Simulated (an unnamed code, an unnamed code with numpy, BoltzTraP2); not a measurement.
## CdSnSe2 (invented, CuAu-ordered zincblende type): electron mobility, acoustic against temperature, fitted and tested on a withheld row

System: CdSnSe2 (invented, CuAu-ordered zincblende type), 1 Cd, 1 Sn and 2 Se in the cell, space group P-4m2. Cell as run: a = 4.546, b = 4.546, c = 6.634 Å, angles 90.0, 90.0, 90.0°, 4 atoms. From the study “What limits the mobility in CdSnSe2 (invented, CuAu-ordered zincblende type)”.

Method: DFT PBE, scalar-relativistic, plane waves, PAW (unnamed code). Settings shared by all rows: cutoff 420 eV. The relaxation-time mobilities include in-scattering, computed again from the inputs after a first pass without it. The continuum model cannot tell whether a carrier traps itself on a few atoms, as holes do in many halides and oxides. Two models stand side by side: the polaron model dresses the carrier and counts polar modes alone, while the relaxation-time model keeps the bare mass and adds acoustic and impurity scattering, so their mobilities need not agree. Hellwarth's formula also reads low where kT is well under the phonon energy, by about 3kT/2ħω. These are closed-form models on parabolic, isotropic bands, good for trends.

Models at n = N_ionised = 1e16 cm^-3; no intervalley or optical deformation scattering.

Computed values, one withheld:

| temperature (K) | electron mobility, acoustic (cm²/Vs) |
| --- | --- |
| 100 | 20900 |
| 150 | 11400 |
| 200 | 7380 |
| 300 | ? |
| 400 | 2610 |
| 500 | 1870 |
| 700 | 1130 |

Q: What electron mobility, acoustic should the row at temperature = 300 K hold? Fit a suitable law to the other rows.

**Law.** Phonon-limited mobilities often follow a power of the temperature over a limited range, a straight line of ln μ against ln T. Only rows from 200 K up are used. In symbols, ln μ = c0 + c1 ln T, with electron mobility, acoustic in cm²/Vs.

**Fit.** Least squares on 4 rows: the means are 6.01388 for ln T and 7.83432 for ln μ; the sums about the means are Sxx = 0.841449 and Sxy = -1.2604. So c1 = Sxy/Sxx = -1.4979 and c0 = 7.83432 − c1 × 6.01388 = 16.842.

| temperature (K) | ln T | ln μ | computed | fit | computed − fit |
| --- | --- | --- | --- | --- | --- |
| 200 | 5.2983 | 8.9065 | 7380 | 7373.7 | 6.3 |
| 400 | 5.9915 | 7.8671 | 2610 | 2610.6 | -0.6 |
| 500 | 6.2146 | 7.5337 | 1870 | 1869.0 | 1.0 |
| 700 | 6.5511 | 7.0300 | 1130 | 1129.0 | 1.0 |

The exponent is c1 = -1.5, so μ goes as T^-1.5 over this range. This recovers the T^(−3/2) law that the deformation-potential formula has built in.

**Prediction.** At temperature = 300 K, ln T = 5.7038, the fit gives ln μ = 8.2983, so the law predicts 4016.9 cm²/Vs. The computed value is 4020 cm²/Vs, 3.1 above the prediction (0.1 % of it). The row lies between fitted rows, so this is an interpolation.

Measured cost of this study's runs, whether or not they are used above (CdSnSe2, 4 atoms), all on 2 threads of Arm Neoverse V2, shared host:

| program | run | level | k-mesh | cutoff | dense mesh | runs | wall time |
| --- | --- | --- | --- | --- | --- | --- | --- |
| unnamed code | SCF | PBE | 4×4×4 | 420 eV | – | 1 | 2.7 s |
| unnamed code | cell relaxation | PBE | 6×6×4 | 420 eV | – | 1 | 25 s |
| unnamed code | cell relaxation | PBE | 8×8×6 | 420 eV | – | 2 | 28 to 82 s each |
| unnamed code | SCF, dense-mesh levels and bands, from a saved state | PBE | 8×8×6 | 420 eV | 14×14×10 | 1 | 58 s |
| unnamed code | SCF and states at listed k-points, from a saved state | PBE | 8×8×6 | 420 eV | – | 3 | 15 to 62 s each |
| BoltzTraP2 | BoltzTraP2 interpolation and integration | PBE | – | – | 14×14×10 | 1 | 3.9 s |
| unnamed code | relaxation of atoms and states at listed k-points | PBE | 6×6×4 | 420 eV | – | 6 | 20 to 41 s each |
| unnamed code | SCF | PBE | 6×6×4 | 420 eV | – | 2 | 6.5 to 8.5 s each |
| unnamed code | DFPT phonons | PBE | 8×8×6 | 420 eV | – | 1 | 11 min |
| unnamed code | SCF | PBE, spin-orbit | 8×8×6 | 420 eV | – | 1 | 91 s |
| unnamed code | SCF, dense-mesh levels and bands, from a saved state | PBE, spin-orbit | 8×8×6 | 420 eV | 12×12×8 | 1 | 5.2 min |
| unnamed code | SCF and states at listed k-points, from a saved state | PBE, spin-orbit | 8×8×6 | 420 eV | – | 3 | 95 s to 6.9 min each |
| BoltzTraP2 | BoltzTraP2 interpolation and integration | PBE, spin-orbit | – | – | 12×12×8 | 1 | 3.5 s |

[Hosts, paths, dates, database ids (printed as entryN), source tags and the programs' standing remarks are cut or masked in the printed files.]
